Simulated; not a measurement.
# Bands, cutoff and cost in G0W0 for WTe2/WTe2 (bilayer of trigonal-prismatic sheets, stacked parallel)

Aim: see how the G0W0 gap of WTe2/WTe2 (bilayer of trigonal-prismatic sheets, stacked parallel) on PBE moves with empty bands and screening cutoff, and what each rung costs.

Main program and level: unnamed code; G0W0 on PBE, plane waves, PAW; PAW set soft_1.

### Step 1. The starting structure

The cell holds 6 atoms: 2 W and 4 Te. Cell: a = 3.509 Å, b = 3.509 Å, c = 44.300 Å, α = 90.0°, β = 90.0°, γ = 120.0°. Regions: layer 1 (WTe2), 3 atoms (1 W and 2 Te); layer 2 (WTe2), 3 atoms (1 W and 2 Te). Vacuum lies along c.

The structure was relaxed with PBE-D3(BJ). The runs that relaxed it are not among those shown. Spin-orbit coupling is left out unless a step names it. The Coulomb interaction is cut off across the vacuum.

### Step 2. 281 empty bands, screening to 41 eV

Now the one-shot GW correction: screening in the RPA, then the self-energy of the levels asked for. This step takes PAW set soft_1 files.

Contents of input.yaml:

```yaml
crystal:
  lattice:
    - [3.5092395537, 0.0, 0.0]
    - [-1.7546197768, 3.0390906015, 0.0]
    - [0.0, 0.0, 44.3]
  atoms:
    - { symbol: W, position: [0.3333333333, 0.6666666667, 0.4221862876] }
    - { symbol: Te, position: [0.6666666667, 0.3333333333, 0.4633510253] }
    - { symbol: Te, position: [0.6666666667, 0.3333333333, 0.3810605692] }
    - { symbol: W, position: [0.0, 0.0, 0.5777675803] }
    - { symbol: Te, position: [0.3333333333, 0.6666666667, 0.6189394308] }
    - { symbol: Te, position: [0.3333333333, 0.6666666667, 0.536686501] }
  periodic: [true, true, false]
kpoints:
  mp_grid: { grid: [6, 6, 1] }
hamiltonian:
  xc: pbe
  pseudopotentials: { kind: paw, paw: { folder: soft_1 } }
scf:
  occupations: { method: fixed }
gw:
  n_empty_bands: 281
  ecut_chi: 41
  qp_bands: [v2, c2]
  qp_kpoints: band_edges
  screening: { model: contour_deformation }
```

The run is started by

```console
dft run input.yaml --threads 8 --pin off --max-ram 17510MiB --backend cpu --events-out ev --progress --plain --runs-dir out
```

Numbers of over 12 decimals in the logs are rounded to 6 here.

What it wrote:

```text
Engine: dft, x86_64-unknown-linux-gnu
Pseudopotentials: kind: paw
Pseudopotential: W, paw, valence charge 14, recommended cutoff 420 eV (normal), soft_1/W.paw
Pseudopotential: Te, paw, valence charge 16, recommended cutoff 420 eV (normal), soft_1/Te.paw
Functional definition: PBE
  parameter kappa = 0.804
  parameter beta = 0.066725
  exchange = pbe_x(kappa = kappa, mu = beta*pi^2/3)
  correlation = pbe_c(beta = beta)
Crystal: 6 atoms, lattice volume = 472.455 Å³
Basis set: ecut = 420 eV, 9179 PW (Γ)
Bands: 56, of which v1, the nominal top of the filled ones, is band 46 counted from 1 (45 counted from 0)
Symmetry: 6 space group operations
Space group: P3m1 (ITA 156), of the structure as read, at distance tolerance 7.8e-5 Å
k-points: 7 of 36 (time reversal used)
Non-local potential: W, projectors of the file, l = 0: 3, l = 1: 2, l = 2: 2, l = 3: 1
Non-local potential: Te, projectors of the file, l = 0: 2, l = 1: 2, l = 2: 2, l = 3: 1
PAW form: soft (Blöchl's): semilocal exchange-correlation on the pseudo side does not see the compensation charge
PAW one-centre angular grid: W, 590 points (default); XC on 64 Gauss nodes
PAW one-centre angular grid: Te, 590 points (default); XC on 64 Gauss nodes
Initial density: superposition of atomic densities (neutral atoms: chi_scale 0, normalization atom)
Initial wavefunctions: pseudopotential atomic-orbital guess
Functional: x = pbe(κ = 0.804, μ = 0.219515), c = pbe(β = 0.066725)
SCF iter   1: F=—  HF=-48693.129483 eV  |F-HF|=—  |Δ(HF+E_count)|=         —  Δρ=1.66e-2  dr2=4.68e0  ethr=3.10e-3  ⟨swp⟩=6.9  Hψ=1792  notcnv=0  defer=51
preconditioner: auto → Resta (q_TF=auto, 2.077 Å⁻¹)  ε∞=2.7  [insulator: Δε(μ)=0.796 eV  Ē_g=7.773 eV  n_scr=46 (ndim 8)  ℏωp=10.3 eV  f_vac=0.670  ε∞_Penn≈2.7  vacuum switching on, ρ_ref=4.4e-3 e/Å³]
SCF iter   2: F=—  HF=-48692.648399 eV  |F-HF|=—  |Δ(HF+E_count)|=   4.81e-1  Δρ=1.43e-2  dr2=2.10e0  ethr=3.10e-3  ⟨swp⟩=4.0  Hψ=750  notcnv=0  defer=48
SCF iter   3: F=—  HF=-48692.388841 eV  |F-HF|=—  |Δ(HF+E_count)|=   2.60e-1  Δρ=5.91e-3  dr2=3.27e-1  ethr=2.28e-3  ⟨swp⟩=3.6  Hψ=610  notcnv=0  defer=52
SCF iter   4: F=—  HF=-48692.343838 eV  |F-HF|=—  |Δ(HF+E_count)|=   4.50e-2  Δρ=2.20e-3  dr2=3.87e-2  ethr=3.55e-4  ⟨swp⟩=2.9  Hψ=622  notcnv=0  defer=56
SCF iter   5: F=—  HF=-48692.345282 eV  |F-HF|=—  |Δ(HF+E_count)|=   1.44e-3  Δρ=9.91e-4  dr2=4.52e-2  ethr=4.21e-5  ⟨swp⟩=4.6  Hψ=811  notcnv=0  defer=56
SCF iter   6: F=—  HF=-48692.342301 eV  |F-HF|=—  |Δ(HF+E_count)|=   2.98e-3  Δρ=4.63e-4  dr2=6.46e-4  ethr=4.21e-5  ⟨swp⟩=3.4  Hψ=563  notcnv=0  defer=56
SCF iter   7: F=—  HF=-48692.342414 eV  |F-HF|=—  |Δ(HF+E_count)|=   1.13e-4  Δρ=1.79e-4  dr2=1.60e-3  ethr=7.02e-7  ⟨swp⟩=4.0  Hψ=927  notcnv=0  defer=56
SCF iter   8: F=—  HF=-48692.342340 eV  |F-HF|=—  |Δ(HF+E_count)|=   7.43e-5  Δρ=1.17e-4  dr2=6.25e-4  ethr=7.02e-7  ⟨swp⟩=3.1  Hψ=565  notcnv=0  defer=52
SCF iter   9: F=—  HF=-48692.342287 eV  |F-HF|=—  |Δ(HF+E_count)|=   5.24e-5  Δρ=3.73e-5  dr2=2.40e-5  ethr=6.80e-7  ⟨swp⟩=2.7  Hψ=523  notcnv=0  defer=50
SCF iter  10: F=—  HF=-48692.342290 eV  |F-HF|=—  |Δ(HF+E_count)|=   2.13e-6  Δρ=3.45e-5  dr2=2.80e-5  ethr=2.61e-8  ⟨swp⟩=3.9  Hψ=840  notcnv=0  defer=48
SCF iter  11: F=—  HF=-48692.342287 eV  |F-HF|=—  |Δ(HF+E_count)|=   2.46e-6  Δρ=7.97e-6  dr2=2.80e-6  ethr=2.61e-8  ⟨swp⟩=2.7  Hψ=502  notcnv=0  defer=48
SCF iter  12: F=-48692.342287 eV  HF=-48692.342287 eV  |F-HF|=4.29e-8  |Δ(HF+E_count)|=   1.63e-7  Δρ=1.87e-6  dr2=5.70e-8  ethr=1.09e-10  ⟨swp⟩=21.7  Hψ=2901  notcnv=0
SCF 1 converged in 12 iterations: F = -48692.342287 eV  dr2 = 5.70e-8
  greatest PAW one-centre occupation: 0.999 electrons in one spin orbital (limit 2), on the W atom at site 0 (counted from 0), in its partial waves of l = 0
NSCF: frozen V_eff on 7 k-points
G₀W₀ screening: q 1/7
[... further progress lines ...]
SCF converged after 12 iterations
Free energy (F): -48692.342287 eV
Harris-Foulkes:  -48692.342287 eV  (|F-HF|=4.29e-8)
Internal energy: -48692.342287 eV  (E = F + TS)
E sigma→0 (E₀):  -48692.342287 eV
Fermi energy:    -4.597123 eV
--- Per-component energies (eV) ---
  E_band       = -2811.633012
  E_kinetic    = 1536.833619
  E_local      = -488810.905572  (includes V_loc(G=0)·N_el)
  E_nonlocal   = 216.547633
  E_hartree    = 243515.518192
  E_xc         = -1025.138992
  E_vxc        = -870.678358  (∫ρ·V_xc dr)
  E_paw        = -35844.364593  (= ΣΔE_a)
  E_vpaw       = -1914.566999  (= ΣTr[D̂ρ^β])
  E_aug_tail   = 0.000644  (compensation charges beyond the density's cutoff)
  E_ewald      = 231719.166782
  E_smearing   = -0.000000  (= −TS)
  E_closure    = 0.000000  (closes the sum)
  Σ components = -48692.342287   (vs F -48692.342287, Δ=0.00e0)
--- Band table (eV; the first three rows and the last of 7) ---
  k-point 0: bands = [... 42 lower, -5.4618, -5.4618, -5.4341, -4.6076, -1.5839 (-1.5839°), -1.5839 (-1.5839°), -1.4351 (-1.4351°), -1.4351 (-1.4351°), ... 6 higher]
  k-point 1: bands = [... 42 lower, -5.8923, -5.5832, -5.4305, -4.9810, -2.7120, -2.4848, -2.2833, -2.0677, ... 6 higher]
  k-point 2: bands = [... 42 lower, -5.9074, -5.7532, -5.4747, -5.3487, -3.1697, -2.8242, -2.7642, -2.6087, ... 6 higher]
  k-point 6: bands = [... 42 lower, -6.7131, -6.5795, -4.7009, -4.5971, -3.4906, -3.4204, -2.7848, -2.6623, ... 6 higher]
  ° read free of the cell's end (the report's vacuum.weakly_bound_levels)
--- G₀W₀: contour deformation, 7 samples at zero and on the imaginary axis and 1 off it, 36 q-points, 281 empty bands' worth ---
  eigenvalues of the whole cell's RPA ε∞ on this k-mesh (on a slab, of 1 + 4πα/V) = 1.2793, 6.9876, 6.9876; static W/v taken at q = 0 is 0.289288
  gw.qp_kpoints: band_edges: 7 of 7 stored k-points solved, in 1 pass; an edge of the gap read off the rows below is read off those points alone
    ik  band        ε_KS         Σx   Σc(E_QP)       V_xc       Z   E_QP_lin       E_QP  E_QP is
     0    45     -5.4341   -17.4384     1.2398   -16.3152  0.7186    -5.3181    -5.3175  root
     0    46     -4.6076   -18.1368     0.8625   -17.5363  0.7373    -4.3472    -4.3457  root
     0    47     -1.5839   -12.6439    -3.4318   -16.7527  0.7330    -0.8823    -0.9069  root
     0    48     -1.5839   -12.6439    -3.4318   -16.7527  0.7330    -0.8823    -0.9069  root
     1    45     -5.4305   -17.6942     1.3024   -16.5244  0.7220    -5.2985    -5.2979  root
     1    46     -4.9810   -17.9168     1.1301   -17.0025  0.7365    -4.7663    -4.7652  root
     1    47     -2.7120   -12.4140    -3.3325   -16.3165  0.7354    -2.1266    -2.1420  root
     1    48     -2.4848   -12.5361    -3.3965   -16.5343  0.7312    -1.8642    -1.8831  root
     2    45     -5.4747   -17.7045     1.5963   -16.2357  0.7344    -5.3478    -5.3472  root
     2    46     -5.3487   -17.8594     1.5347   -16.4762  0.7352    -5.1979    -5.1972  root
     2    47     -3.1697   -13.3452    -3.4462   -17.3695  0.7287    -2.5775    -2.5914  root
     2    48     -2.8242   -13.3584    -3.5752   -17.5381  0.7230    -2.2009    -2.2197  root
     3    45     -5.2161   -16.6080     1.5513   -15.1278  0.7479    -5.1451    -5.1449  root
     3    46     -5.0143   -16.7898     1.4844   -15.4147  0.7506    -4.9052    -4.9049  root
     3    47     -2.8392   -15.9664    -3.8310   -20.5254  0.7071    -2.0824    -2.1112  root
     3    48     -2.7642   -15.9365    -3.8328   -20.4976  0.7071    -2.0066    -2.0358  root
     4    45     -5.2754   -18.5483     1.2918   -17.4702  0.7235    -5.0630    -5.0617  root
     4    46     -5.2359   -18.6130     1.2920   -17.5377  0.7208    -5.0206    -5.0192  root
     4    47     -3.4589   -12.7838    -3.0673   -16.3815  0.7389    -2.9184    -2.9286  root
     4    48     -3.1551   -12.9899    -3.2127   -16.7839  0.7341    -2.5596    -2.5737  root
     5    45     -5.1052   -17.2943     0.9988   -16.4557  0.7275    -4.9457    -4.9450  root
     5    46     -4.9920   -17.4511     0.9830   -16.6473  0.7282    -4.8137    -4.8128  root
     5    47     -3.1581   -13.8924    -3.3519   -17.8285  0.7268    -2.5597    -2.5738  root
     5    48     -2.8094   -14.6603    -3.5900   -18.8965  0.7151    -2.1402    -2.1631  root
     6    45     -4.7009   -17.4815     0.6005   -17.0785  0.7258    -4.5043    -4.5034  root
     6    46     -4.5971   -17.6218     0.5792   -17.2591  0.7259    -4.3817    -4.3806  root
     6    47     -3.4906   -14.8287    -3.3707   -18.8768  0.7214    -2.7937    -2.8132  root
     6    48     -3.4204   -14.8613    -3.3449   -18.8847  0.7213    -2.7224    -2.7419  root
```

Wall time 91 s (8 threads of Intel Xeon at 2.80GHz (Skylake/Cascade Lake), shared host); peak memory 6.1 GiB; 11 min of CPU time.

Reading the cycles: dr2 is the Hartree energy of the density residual (eV), the measure of convergence; HF is the Harris–Foulkes estimate of the energy, which meets the free energy F at convergence.

This step gave:

| Property | Result |
| --- | --- |
| bands summed | 327 |
| plane waves in the screening matrix | 257 |
| q-points in the mesh | 36 |
| G0W0 gap on the mesh | 1.417 eV |
| k of the valence top | 0, 0, 0 |
| k of the conduction bottom | 0.1667, 0.1667, 0 |
| starting gap on the mesh | 1.107 eV |
| Z at the valence top | 0.7373 |
| Z at the conduction bottom | 0.7389 |
| least direct G0W0 gap on the computed points | 1.567 eV |

The gap on the mesh goes from 1.11 eV to 1.42 eV, a correction of +0.31 eV, though a band edge has moved to another state.

### Step 3. 696 empty bands, screening to 75 eV

Bands and screening cutoff are moved together, since each hides the error of the other.

input.yaml, as its differences from that of step 2:

```diff
@@ -20,5 +20,6 @@
   occupations: { method: fixed }
+  convergence: { dr2_threshold: 1.0e-10 }
 gw:
-  n_empty_bands: 281
-  ecut_chi: 41
+  n_empty_bands: 696
+  ecut_chi: 75.0
   qp_bands: [v2, c2]
```

What it wrote:

```text
[...]
Crystal: 6 atoms, lattice volume = 472.455 Å³
Basis set: ecut = 420 eV, 9179 PW (Γ)
Bands: 56, of which v1, the nominal top of the filled ones, is band 46 counted from 1 (45 counted from 0)
[... 1 set-up line as in the run before ...]
[...]
k-points: 7 of 36 (time reversal used)
[...]
SCF iter   1: F=—  HF=-48693.129483 eV  |F-HF|=—  |Δ(HF+E_count)|=         —  Δρ=1.66e-2  dr2=4.68e0  ethr=3.10e-3  ⟨swp⟩=6.9  Hψ=1792  notcnv=0  defer=51
[...]
SCF iter  16: F=-48692.342287 eV  HF=-48692.342287 eV  |F-HF|=7.28e-12  |Δ(HF+E_count)|=  2.18e-10  Δρ=3.41e-8  dr2=1.69e-11  ethr=1.00e-12  ⟨swp⟩=22.0  Hψ=2424  notcnv=0
SCF 1 converged in 16 iterations: F = -48692.342287 eV  dr2 = 1.69e-11
[...]
NSCF: frozen V_eff on 7 k-points
G₀W₀ screening: q 1/7
[... further progress lines ...]
SCF converged after 16 iterations
Free energy (F): -48692.342287 eV
[...]
Internal energy: -48692.342287 eV  (E = F + TS)
E sigma→0 (E₀):  -48692.342287 eV
Fermi energy:    -4.597190 eV
[...]
--- Band table (eV; the first three rows and the last of 7) ---
  k-point 0: bands = [... 42 lower, -5.4618, -5.4618, -5.4341, -4.6077, -1.5840 (-1.5840°), -1.5840 (-1.5840°), -1.4352 (-1.4352°), -1.4352 (-1.4352°), ... 6 higher]
  k-point 1: bands = [... 42 lower, -5.8924, -5.5832, -5.4306, -4.9811, -2.7121, -2.4849, -2.2833, -2.0678, ... 6 higher]
  k-point 2: bands = [... 42 lower, -5.9075, -5.7533, -5.4748, -5.3488, -3.1697, -2.8242, -2.7643, -2.6087, ... 6 higher]
  k-point 6: bands = [... 42 lower, -6.7131, -6.5796, -4.7010, -4.5972, -3.4907, -3.4205, -2.7849, -2.6623, ... 6 higher]
  ° read free of the cell's end (the report's vacuum.weakly_bound_levels)
[...]
0    45     -5.4341   -17.4384     0.9759   -16.3151  0.7122    -5.5825    -5.5815  root
     0    46     -4.6077   -18.1368     0.5260   -17.5363  0.7304    -4.6823    -4.6822  root
     0    47     -1.5840   -12.6439    -3.7765   -16.7527  0.7263    -1.2466    -1.2517  root
     0    48     -1.5840   -12.6439    -3.7765   -16.7527  0.7263    -1.2466    -1.2517  root
     1    45     -5.4306   -17.6941     1.0226   -16.5242  0.7154    -5.5786    -5.5779  root
     1    46     -4.9811   -17.9168     0.8010   -17.0025  0.7300    -5.0947    -5.0944  root
     1    47     -2.7121   -12.4141    -3.6323   -16.3166  0.7288    -2.4390    -2.4418  root
     1    48     -2.4849   -12.5361    -3.6926   -16.5343  0.7245    -2.1751    -2.1793  root
[...]
6    45     -4.7010   -17.4815     0.3147   -17.0785  0.7192    -4.7895    -4.7893  root
     6    46     -4.5972   -17.6218     0.2874   -17.2592  0.7192    -4.6725    -4.6723  root
     6    47     -3.4907   -14.8287    -3.6766   -18.8768  0.7128    -3.1145    -3.1192  root
     6    48     -3.4205   -14.8613    -3.6515   -18.8847  0.7128    -3.0440    -3.0486  root
```

Elapsed: 8.8 min, on 8 threads; peak memory 15 GiB; 62 min of CPU time.

This step gave:

* bands summed: 742
* plane waves in the screening matrix: 753
* q-points in the mesh: 36
* G0W0 gap on the mesh: 1.468 eV
* k of the valence top: 0.3333, 0.3333, 0
* k of the conduction bottom: 0.1667, 0.1667, 0
* starting gap on the mesh: 1.107 eV
* Z at the valence top: 0.7192
* Z at the conduction bottom: 0.7327
* least direct G0W0 gap on the computed points: 1.553 eV

Against the run with 6×6×1 mesh, 281 empty bands, screening to 41 eV, PAW set soft_1 files, the gap moves by +0.05 eV.

### Step 4. The runs together

Times are wall times on 8 threads of Intel Xeon at 2.80GHz (Skylake/Cascade Lake), shared host, good to a factor of about two.

| mesh | files | frequency | bands summed | cutoff (eV) | start (eV) | G0W0 (eV) | time | host memory (GiB) |
| --- | --- | --- | --- | --- | --- | --- | --- | --- |
| 6×6×1 | PAW set soft_1 | contour deformation | 327 | 41 | 1.107 | 1.417 | 91 s | 6.1 |
| 6×6×1 | PAW set soft_1 | contour deformation | 742 | 75 | 1.107 | 1.468 | 8.8 min | 15 |

How the two edges are built up, in eV (the quasiparticle level is the starting level plus Σx plus Σc less Vxc):

| run | edge | start | Σx | Σc | Vxc | Z | QP |
| --- | --- | --- | --- | --- | --- | --- | --- |
| 327 bands | valence top | -4.61 | -18.14 | 0.86 | -17.54 | 0.74 | -4.35 |
| 327 bands | conduction bottom | -3.46 | -12.78 | -3.07 | -16.38 | 0.74 | -2.93 |
| 742 bands | valence top | -4.60 | -17.62 | 0.29 | -17.26 | 0.72 | -4.67 |
| 742 bands | conduction bottom | -3.46 | -12.78 | -3.34 | -16.38 | 0.73 | -3.20 |

 Where G0W0 reorders the edges (327 bands and 742 bands), the two states listed lie further apart at the start than the starting gap.

### Step 5. Outcome

```
327 bands, 41 eV : 1.417 eV
742 bands, 75 eV : 1.468 eV
mesh and start   : 6×6×1, PBE
```

From 327 to 742 bands the gap moves by +0.05 eV while the time grows 5.8-fold. The states at the edges change along the series or lie close to crossing, so no limit is drawn from it. The 6×6×1 mesh misses a band edge: over a band path and its finer mesh (run apart) the PBE gap is 1.04 eV, so the G0W0 gap over the zone may lie about 0.06 eV below its value on the mesh. The mesh in the plane is coarse for a sheet; gap and any exciton binding can still move on denser ones. The many-body steps are scalar-relativistic: spin-orbit coupling is not in them.

[Paths, hosts, dates, memory and timing lines, banners, echoed tables and standing remarks are left out of the program output.]

[Logs are printed without paths, hosts, clocks, repeated set-up lines and the standing remarks that a program may print on its own settings, such as how far it seeks lower states.]

[Runs of the session that timed out or met a known fault of the program may be left out.]

[Cells called generated may have been cut or substituted from an entry of the Crystallography Open Database or the Materials Project.]

[Hosts, paths, dates, database ids (printed as entryN), source tags and the programs' standing remarks are cut or masked in the printed files.]
